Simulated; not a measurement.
# The 1T-MnSeTe monolayer under a gate

Aim: charge, voltage and capacitance of the 1T-MnSeTe monolayer in a field-effect set-up.

Calculated with an electronic-structure code; plane-wave DFT, PBE-D3(BJ), built-in PAW, in the first sound run; inputs show where later runs differ.

### Step 1. The starting structure

The cell holds 3 atoms: 1 Te, 1 Mn and 1 Se. Its edges and angles: a = 3.637 Å, b = 3.637 Å, c = 36.820 Å, α = 90.0°, β = 90.0°, γ = 120.0°. Vacuum lies along c.

### Step 2. Relaxing the slab

The starting cell is a guess, so the in-plane lattice and the atoms are relaxed first, with the slab cut off from its images along the normal.

input.yaml reads:

```yaml
crystal:
  lattice:
    - [3.6372765, 0.0, 0.0]
    - [-1.81863825, 3.1499738496, 0.0]
    - [0.0, 0.0, 36.8202573317]
  atoms:
    - { symbol: Te, position: [0.6666666667, 0.3333333333, 0.4603444198] }
    - { symbol: Mn, position: [0.0, 0.0, 0.5042872039], spin: 4.0 }
    - { symbol: Se, position: [0.3333333333, 0.6666666667, 0.5396555802] }
  periodic: [true, true, false]
magnetization:
  spin_polarized: true
kpoints:
  mp_grid: { grid: [12, 12, 1] }
hamiltonian:
  xc: pbe
  dispersion: d3bj
scf:
  occupations: { method: fermi_dirac, width: 0.05 }
  convergence: { dr2_threshold: 1.0e-09 }
relax:
  f_tol: 0.004
  max_steps: 90
  cell: {}
output:
  write_potential: true
  write_density: true
  volumetric_format: npy
```

Run with:

```bash
> dft run input.yaml --threads 4 --pin off --max-ram 12288MiB --backend cpu --events-out ev --progress --plain --runs-dir out
```

Numbers of over 12 decimals in the logs are rounded to 6 here.

What it wrote:

```text
Warning: relax.cell: scf.convergence.dr2_threshold = 1e-9 eV is looser than the 1.7971276551e-10 eV advised for a relaxation that steers and ends on the stress (1e-10 eV for each atom of the cell: 3, times the square of relax.cell.stress_2d_tol = 0.05 N/m over 12.9 Å (the atoms' height at the walk's start and 5 Å past either face), 3.870e-2 GPa, over a crystal's default 0.05). What an SCF threshold leaves in a stress goes as its square root, and in the free energy as the threshold itself, and one threshold admits the most on a small cell: [figures from the program's tests cut] Set scf.convergence.dr2_threshold to 1.7971276551e-10 eV or tighter. [rest of the remark cut]
Engine: dft, aarch64-unknown-linux-gnu
Pseudopotentials: kind: paw
Pseudopotential: Te, paw, valence charge 16, recommended cutoff 420 eV (normal), Te.paw
Pseudopotential: Mn, paw, valence charge 15, recommended cutoff 420 eV (normal), Mn.paw
Pseudopotential: Se, paw, valence charge 16, recommended cutoff 420 eV (normal), Se.paw
Functional definition: PBE
  parameter kappa = 0.804
  parameter beta = 0.066725
  exchange = pbe_x(kappa = kappa, mu = beta*pi^2/3)
  correlation = pbe_c(beta = beta)
Crystal: 3 atoms, lattice volume = 421.862 Å³
Basis set: ecut = 420 eV, 8127 PW (Γ), exchange–correlation on 50×50×500 points (8 copies of the dense FFT grid, shifted against one another)
Bands: 31, of which v1, the nominal top of the filled ones, is band 24 counted from 1 (23 counted from 0)
Symmetry: 6 space group operations
Space group: P3m1 (ITA 156), of the structure as read, at distance tolerance 7.5e-5 Å
Magnetic group: BNS 156.49 (UNI 1279), of the structure as read, at distance tolerance 7.5e-5 Å
k-points: 19 of 144 (time reversal used)
Non-local potential: Te, projectors of the file, l = 0: 2, l = 1: 2, l = 2: 2, l = 3: 2
Non-local potential: Mn, projectors of the file, l = 0: 3, l = 1: 2, l = 2: 3, l = 3: 1
Non-local potential: Se, projectors of the file, l = 0: 2, l = 1: 2, l = 2: 3, l = 3: 1
PAW form: soft (Blöchl's): semilocal exchange-correlation on the pseudo side does not see the compensation charge
PAW one-centre angular grid: Te, 590 points (default); XC on 64 Gauss nodes
PAW one-centre angular grid: Mn, 590 points (default); XC on 64 Gauss nodes
PAW one-centre angular grid: Se, 590 points (default); XC on 64 Gauss nodes
Initial density: superposition of atomic densities (neutral atoms: chi_scale 0, normalization atom)
Starting moments: Σ|m| = 4 μB on 1 of 3 sites
Initial wavefunctions: pseudopotential atomic-orbital guess
Functional: x = pbe(κ = 0.804, μ = 0.219515), c = pbe(β = 0.066725)
SCF iter   1: F=—  HF=-16349.308859 eV  |F-HF|=—  |Δ(HF+E_count)|=         —  Δρ=1.04e-2 (↑1.04e-2 ↓7.74e-3)  dr2=1.58e0  dr2_m=1.98e-1  M=3.112 μB ∫|m|=3.983 μB  β_m=0.30  ethr=3.10e-3  ⟨swp⟩=18.0  Hψ=9022  notcnv=0
Mixer restart at iter 1: flushing history
preconditioner: auto → LDOS  [metal: Δε(μ)=0.038 eV  Ē_g=9.070 eV  σ=0.050 eV  W_gap=0.18  n_scr=22 (ndim 8)  ℏωp=7.9 eV  f_vac=0.806  D(μ)=0.99/eV (n_scr^D=6)]
spin=Collinear: LDOS preconditioning applied to the charge; magnetization (m = ρ↑ − ρ↓) channel mixes plain (no charge-response kernel on spin).
SCF iter   2: F=—  HF=-16349.336411 eV  |F-HF|=—  |Δ(HF+E_count)|=   2.76e-2  Δρ=7.30e-3 (↑7.30e-3 ↓5.74e-3)  dr2=5.24e-1  dr2_m=1.15e-1  M=3.101 μB ∫|m|=3.932 μB  β_m=0.53  ethr=3.10e-3  ⟨swp⟩=2.9  Hψ=1990  notcnv=0  defer=79
SCF iter   3: F=—  HF=-16349.570223 eV  |F-HF|=—  |Δ(HF+E_count)|=   2.34e-1  Δρ=4.07e-3 (↑4.07e-3 ↓2.76e-3)  dr2=2.56e-2  dr2_m=4.17e-2  M=3.031 μB ∫|m|=3.761 μB  β_m=0.57  ethr=1.12e-3  ⟨swp⟩=4.1  Hψ=2079  notcnv=0  defer=80
SCF iter   4: F=—  HF=-16349.636881 eV  |F-HF|=—  |Δ(HF+E_count)|=         —  Δρ=4.75e-3 (↑4.13e-3 ↓4.75e-3)  dr2=5.59e-3  dr2_m=7.55e-2  M=2.923 μB ∫|m|=3.492 μB  β_m=0.57  ethr=5.44e-5  ⟨swp⟩=4.2  Hψ=2848  notcnv=0  defer=61
SCF iter   5: F=—  HF=-16349.640199 eV  |F-HF|=—  |Δ(HF+E_count)|=   3.32e-3  Δρ=2.79e-3 (↑2.79e-3 ↓2.53e-3)  dr2=1.62e-3  dr2_m=2.70e-2  M=2.901 μB ∫|m|=3.430 μB  β_m=0.79  ethr=1.19e-5  ⟨swp⟩=3.3  Hψ=2526  notcnv=0  defer=59
SCF iter   6: F=—  HF=-16349.640193 eV  |F-HF|=—  |Δ(HF+E_count)|=   6.16e-6  Δρ=4.49e-4 (↑3.00e-4 ↓4.49e-4)  dr2=2.06e-3  dr2_m=8.81e-5  M=2.862 μB ∫|m|=3.345 μB  β_m=0.72  ethr=3.44e-6  ⟨swp⟩=3.2  Hψ=2796  notcnv=0  defer=59
SCF iter   7: F=—  HF=-16349.639890 eV  |F-HF|=—  |Δ(HF+E_count)|=   3.02e-4  Δρ=1.48e-4 (↑1.48e-4 ↓1.06e-4)  dr2=9.74e-5  dr2_m=3.99e-5  M=2.861 μB ∫|m|=3.338 μB  β_m=0.83  ethr=3.44e-6  ⟨swp⟩=3.0  Hψ=2393  notcnv=0  defer=54
SCF iter   8: F=—  HF=-16349.640001 eV  |F-HF|=—  |Δ(HF+E_count)|=   1.10e-4  Δρ=2.96e-5 (↑2.96e-5 ↓2.67e-5)  dr2=4.48e-6  dr2_m=1.54e-6  M=2.859 μB ∫|m|=3.336 μB  β_m=0.82  ethr=2.07e-7  ⟨swp⟩=3.3  Hψ=2451  notcnv=0  defer=52
SCF iter   9: F=—  HF=-16349.640007 eV  |F-HF|=—  |Δ(HF+E_count)|=   6.11e-6  Δρ=1.25e-5 (↑1.25e-5 ↓9.94e-6)  dr2=2.58e-6  dr2_m=6.01e-8  M=2.859 μB ∫|m|=3.336 μB  β_m=0.79  ethr=9.54e-9  ⟨swp⟩=3.5  Hψ=2593  notcnv=0  defer=52
SCF iter  10: F=—  HF=-16349.640007 eV  |F-HF|=—  |Δ(HF+E_count)|=   2.17e-7  Δρ=6.00e-6 (↑6.00e-6 ↓3.41e-6)  dr2=3.35e-7  dr2_m=1.96e-8  M=2.859 μB ∫|m|=3.336 μB  β_m=0.76  ethr=5.49e-9  ⟨swp⟩=3.8  Hψ=2418  notcnv=0  defer=52
SCF iter  11: F=—  HF=-16349.640007 eV  |F-HF|=—  |Δ(HF+E_count)|=   1.92e-8  Δρ=1.32e-6 (↑1.32e-6 ↓1.17e-6)  dr2=3.54e-8  dr2_m=3.81e-9  M=2.859 μB ∫|m|=3.336 μB  β_m=0.76  ethr=7.12e-10  ⟨swp⟩=3.5  Hψ=2385  notcnv=0  defer=52
SCF iter  12: F=—  HF=-16349.640007 eV  |F-HF|=—  |Δ(HF+E_count)|=   2.16e-8  Δρ=6.58e-7 (↑2.82e-7 ↓6.58e-7)  dr2=2.96e-9  dr2_m=4.30e-10  M=2.859 μB ∫|m|=3.336 μB  β_m=0.73  ethr=7.53e-11  ⟨swp⟩=3.5  Hψ=2224  notcnv=0  defer=52
SCF iter  13: F=—  HF=-16349.640007 eV  |F-HF|=—  |Δ(HF+E_count)|=   5.23e-9  Δρ=2.29e-7 (↑2.29e-7 ↓1.59e-7)  dr2=3.43e-10  dr2_m=1.09e-10  M=2.859 μB ∫|m|=3.336 μB  β_m=0.67  ethr=6.30e-12  ⟨swp⟩=3.5  Hψ=2426  notcnv=0  defer=52
SCF iter  14: F=-16349.640007 eV  HF=-16349.640007 eV  |F-HF|=1.06e-9  |Δ(HF+E_count)|=  8.62e-10  Δρ=1.53e-7 (↑6.72e-8 ↓1.53e-7)  dr2=2.11e-10  dr2_m=1.53e-11  M=2.859 μB ∫|m|=3.336 μB  ethr=1.00e-12  ⟨swp⟩=7.4  Hψ=7247  notcnv=0
[...]
spin=Collinear: LDOS preconditioning applied to the charge; magnetization (m = ρ↑ − ρ↓) channel mixes plain (no charge-response kernel on spin).
SCF iter   2: F=—  HF=-16349.804931 eV  |F-HF|=—  |Δ(HF+E_count)|=   2.62e-5  Δρ=3.59e-6 (↑3.59e-6 ↓1.39e-6)  dr2=5.91e-8  dr2_m=8.82e-9  M=2.945 μB ∫|m|=3.508 μB  β_m=0.48  ethr=1.54e-10  ⟨swp⟩=4.5  Hψ=3342  notcnv=0
SCF iter   3: F=—  HF=-16349.804931 eV  |F-HF|=—  |Δ(HF+E_count)|=   1.76e-8  Δρ=1.14e-6 (↑1.14e-6 ↓7.85e-7)  dr2=9.02e-9  dr2_m=1.15e-9  M=2.945 μB ∫|m|=3.508 μB  β_m=0.58  ethr=1.26e-10  ⟨swp⟩=2.9  Hψ=2172  notcnv=0
SCF iter   4: F=—  HF=-16349.804931 eV  |F-HF|=—  |Δ(HF+E_count)|=   1.72e-8  Δρ=4.13e-7 (↑4.13e-7 ↓2.62e-7)  dr2=1.19e-9  dr2_m=1.35e-10  M=2.945 μB ∫|m|=3.508 μB  β_m=0.57  ethr=1.92e-11  ⟨swp⟩=2.4  Hψ=1846  notcnv=0
iter 5 met the thresholds in force, and the SCF goes on: an eigenvalue changes by 2.41 meV, over its tolerance of 0.05 meV (output.eigenvalues, Limitations)
SCF iter   5: F=-16349.804931 eV  HF=-16349.804931 eV  |F-HF|=3.67e-9  |Δ(HF+E_count)|=   6.77e-9  Δρ=9.48e-8 (↑9.48e-8 ↓6.90e-8)  dr2=9.07e-11  dr2_m=1.58e-11  M=2.945 μB ∫|m|=3.508 μB  β_m=0.71  ethr=2.13e-12  ⟨swp⟩=16.8  Hψ=8376  notcnv=0
iter 6 met the thresholds in force, and the SCF goes on: an eigenvalue changes by 1.14 meV, over its tolerance of 0.05 meV (output.eigenvalues, Limitations)
SCF iter   6: F=-16349.804931 eV  HF=-16349.804931 eV  |F-HF|=4.49e-10  |Δ(HF+E_count)|=   3.63e-9  Δρ=4.87e-8 (↑4.87e-8 ↓1.43e-8)  dr2=1.21e-11  dr2_m=2.43e-12  M=2.945 μB ∫|m|=3.508 μB  β_m=1.00  ethr=1.00e-12  ⟨swp⟩=8.9  Hψ=6493  notcnv=0
Mixer restart at iter 6: flushing history
iter 7 met the thresholds in force, and the SCF goes on: an eigenvalue changes by 0.08 meV, over its tolerance of 0.05 meV (output.eigenvalues, Limitations)
SCF iter   7: F=-16349.804931 eV  HF=-16349.804931 eV  |F-HF|=1.35e-10  |Δ(HF+E_count)|=  2.36e-10  Δρ=7.11e-8 (↑7.11e-8 ↓5.58e-8)  dr2=2.23e-10  dr2_m=3.81e-13  M=2.945 μB ∫|m|=3.508 μB  β_m=1.00  ethr=1.00e-12  ⟨swp⟩=8.0  Hψ=6451  notcnv=0  κ⁻¹=1.0e0(r=1)
iter 8 met the thresholds in force, and the SCF goes on: an eigenvalue changes by 0.10 meV, over its tolerance of 0.05 meV (output.eigenvalues, Limitations)
SCF iter   8: F=-16349.804931 eV  HF=-16349.804931 eV  |F-HF|=3.64e-10  |Δ(HF+E_count)|=  2.73e-11  Δρ=5.74e-8 (↑5.03e-8 ↓5.74e-8)  dr2=3.30e-10  dr2_m=5.53e-13  M=2.945 μB ∫|m|=3.508 μB  β_m=1.00  ethr=1.00e-12  ⟨swp⟩=6.8  Hψ=5628  notcnv=0  κ⁻¹=6.4e-2(r=2)
SCF iter   9: F=-16349.804931 eV  HF=-16349.804931 eV  |F-HF|=4.37e-11  |Δ(HF+E_count)|=  5.09e-11  Δρ=1.25e-8 (↑1.25e-8 ↓4.49e-9)  dr2=1.61e-12  dr2_m=1.79e-13  M=2.945 μB ∫|m|=3.508 μB  ethr=1.00e-12  ⟨swp⟩=6.8  Hψ=5716  notcnv=0
WARN: dispersion: an atom stands within reach of a switch of its C6 between two reference coordination numbers of its element: through that C6 alone, e_disp changes by 0.025 eV or more while the distances to its neighbours run over a stretch of 0.05 Å that contains this geometry (sites counted from 0 in the run's list of atoms or, in a supercell that it derives, in that cell's: here a list of 3) — site 1 (Mn): coordination number 5.707 (about 5.50 to 5.91 with every neighbour 0.05 Å farther or nearer), switch near 5.763 between the references 1.641 (weight 0.97) and 9.885 (weight 0.03), e_disp changing by some 0.17 eV. [rest of the remark cut]
SCF 16 converged in 9 iterations: F = -16349.804931 eV  dr2 = 1.61e-12
relax step  16: F+E_penalty+E_count = -16349.80493085 eV  Δ(F+E_penalty+E_count) = +1.436e-4 eV  max|allowed force component| = 2.581e-4 eV/Å  Δτ_max = 0.0000 Å  P = +0.002 N/m  Ω = 417.027 Å³  fix = [c, alpha, beta]  reactions: c +0.000 N/m  stress off target by 2.47e-3 N/m on what of the cell is left free  SCF on the basis re-selected at this cell (its energy is not comparable with the rows above)  (9 SCF iters)
basis re-selected at this cell: Δ(F+E_penalty+E_count) = +1.436e-4 eV, ΔP = +0.000 N/m vs the last step (what re-selecting the basis moved, of the pressure what is left beyond the Pulay correction that the steps carried, after the strain that the cell walked since its last selection, with what the two solves' SCF thresholds leave and, on support functions, any second-order correction that the steps lacked; it is no m [...]
WARN: The output density's exchange-correlation potential varies sharply where the density is thin. Do not read a vacuum level from v_tot or v_xc, or from such a field of the output density. On a cell that repeats whose density bears no net charge and no dipole along the vacuum's axis use v_es (v_loc + v_h of the components); under efield.dipole_correction with no amplitude use v_es + v_field, which holds any externa [...]
SCF converged after 9 iterations
an eigenvalue changed by more than its tolerance at an iteration that met the thresholds in force, so the SCF went on 4 times, its first undamped step at iteration 6: the last check found none over its tolerance
Magnetization: 2.9452 μB (24.9726 up, 22.0274 down)
Absolute magnetization: 3.5058 μB (∫|ρ↑−ρ↓|, with the PAW one-centre terms)
Spin contamination: 0.1989 ħ² per cell (⟨S²⟩ above its minimum at these occupations)
Per-site moments (μB) at R_I (Å): [(-0.102952, 1.119338), (2.976459, 1.023796), (-0.063868, 1.023796)]
Free energy (F): -16349.804931 eV
Harris-Foulkes:  -16349.804931 eV  (|F-HF|=4.37e-11)
Internal energy: -16349.792234 eV  (E = F + TS)
E sigma→0 (E₀):  -16349.798582 eV
Entropy (-TS):   -0.012697 eV (-4.232 meV/atom)
Fermi energy:    -4.761421 eV
--- Per-component energies (eV) ---
  E_band       = -1613.874699
  E_kinetic    = 600.446749
  E_local      = -140582.232732  (includes V_loc(G=0)·N_el)
  E_nonlocal   = -660.995756
  E_hartree    = 69918.705203
  E_xc         = -340.708882
  E_vxc        = -345.800127  (∫ρ·V_xc dr)
  E_paw        = -7875.739849  (= ΣΔE_a)
  E_vpaw       = -462.702338  (= ΣTr[D̂ρ^β])
  E_aug_tail   = -0.000778  (compensation charges beyond the density's cutoff)
  E_ewald      = 62591.676810
  E_disp       = -0.942999  (pairwise vdW)
  E_smearing   = -0.012697  (= −TS)
  E_closure    = -0.000000  (closes the sum)
  Σ components = -16349.804931   (vs F -16349.804931, Δ=0.00e0)
--- Forces (eV/Å), atoms counted from 1 ---
  atom   1  Te     0.00000000    -0.00000000    -0.00025827
  atom   2  Mn    -0.00000000     0.00000000     0.00006736
  atom   3  Se    -0.00000000     0.00000000     0.00019046
  max |Σ_I F_I| component: 4.53e-7 eV/Å
--- 2D stress c σ (N/m, compression-positive) ---
        0.002469      -0.000000       0.000000
       -0.000000       0.002469       0.000000
        0.000000       0.000000       0.000000
  P = ½ c Tr σ = 0.0025 N/m
--- Band table (eV; the first three rows and the last of 38) ---
  k-point 0 ↑: bands = [... 20 lower, -7.4626, -7.2887, -6.0116, -4.2450, -4.2450, -2.7361, -2.7361, -1.0647, ... 3 higher]
  k-point 1 ↑: bands = [... 20 lower, -7.4951, -7.2430, -5.9606, -4.6579, -4.3488, -3.2971, -2.8421, -0.9087, ... 3 higher]
  k-point 2 ↑: bands = [... 20 lower, -7.5685, -7.2484, -5.9671, -5.3578, -4.6537, -4.2460, -3.0546, -0.5546, ... 3 higher]
  k-point 18 ↓: bands = [... 20 lower, -7.1008, -7.0499, -4.0262, -3.8911, -3.8701, -3.3505, -2.7784, 0.1691, ... 3 higher]
  the weakly bound empty levels are not read free of the cell's end (no_gap_told)
--- Relaxed structure (15 steps of the walk, 14 accepted, 1 SCFs on fresh bases) ---
  F+E_penalty+E_count = -16349.80493085 eV   max|allowed force component| = 2.581e-4 eV/Å   (the final SCF, on the basis selected at the relaxed cell)
  cell:  # Å, volume = 417.0269 Å³
    - [3.616374, 0, 0]
    - [-1.808187, 3.131871, 0]
    - [0, 0, 36.8202573317]
  atoms:
    - { symbol: Te, position: [0.666667, 0.333333, 0.457900] }
    - { symbol: Mn, position: [1.480640434393062e-19, 2.9612808687861294e-19, 0.504972] }
    - { symbol: Se, position: [0.333333, 0.666667, 0.541415] }
```

It took 3.5 min on 4 threads of Arm Neoverse V1, shared host; peak memory 1 GiB.

The steps of the relaxation:

```tsv
step	energy less that of the first step (eV)	largest force component (eV/Å)	volume (Å³)
1	0.0000	0.5054	421.86
2	-0.1462	0.5468	419.90
3	-0.1156	2.9375	416.65
4	-0.1533	0.4332	422.24
5	-0.1578	0.7709	421.45
6	-0.1611	0.2982	420.71
7	-0.1638	0.1704	419.53
8	-0.1639	0.3230	416.85
9	-0.1648	0.0651	417.80
10	-0.1649	0.0392	417.48
11	-0.1650	0.0420	417.26
12	-0.1650	0.0411	417.12
13	-0.1651	0.0184	416.84
14	-0.1651	0.0068	416.92
15	-0.1651	0.0003	417.03
16*	-0.1649	0.0003	417.03
```

Relaxation steps marked * repeat the geometry before them on a plane-wave basis chosen anew for their cell, so energy and pressure can jump there. Relaxation step 3 was tried and not accepted.

Forces are held to the 6 operations that the run works with; a distortion that breaks them can't arise in this run.

```tsv
cell as run	before	after	change
a (Å)	3.637	3.616	-0.6 %
b (Å)	3.637	3.616	-0.6 %
```

The atoms that moved most (Å, along periodic axes as changes of fractional coordinates times the final cell, across vacuum about the mean position):

```tsv
atom	dx	dy	dz	length
Te1	0.000	0.000	-0.090	0.090
Se3	0.000	0.000	0.065	0.065
Mn2	0.000	0.000	0.025	0.025
```

Final coordinates:

```xyz
3
Lattice="3.6164 0.0000 0.0000 -1.8082 3.1319 0.0000 0.0000 0.0000 36.8203" Properties=species:S:1:pos:R:3
Te    1.8082    1.0440   16.8600
Mn    0.0000    0.0000   18.5932
Se    0.0000    2.0879   19.9351
```

Numbers from this step:

```
energy at zero smearing : -16349.7986 eV
total moment            : 2.945 μB
site moments            : -0.1030, 2.976, -0.06387 μB
```

Site moment by atom:

```tsv
atom	site moment (μB)
Te1	-0.10
Mn2	2.98
Se3	-0.06
```

The lattice constant a goes from 3.637 to 3.616 Å.

(Part 1 of 3 ends here.)

[Logs are printed without paths, hosts, clocks, repeated set-up lines and the standing remarks that a program may print on its own settings, such as how far it seeks lower states.]

[Hosts, paths, dates, database ids (printed as entryN), source tags and the programs' standing remarks are cut or masked in the printed files.]

[Maps of the electrostatic potential energy from the program leave out the sawtooth potential of an applied field or a dipole correction, so their vacuum need not be flat; planar profiles and work functions include it.]
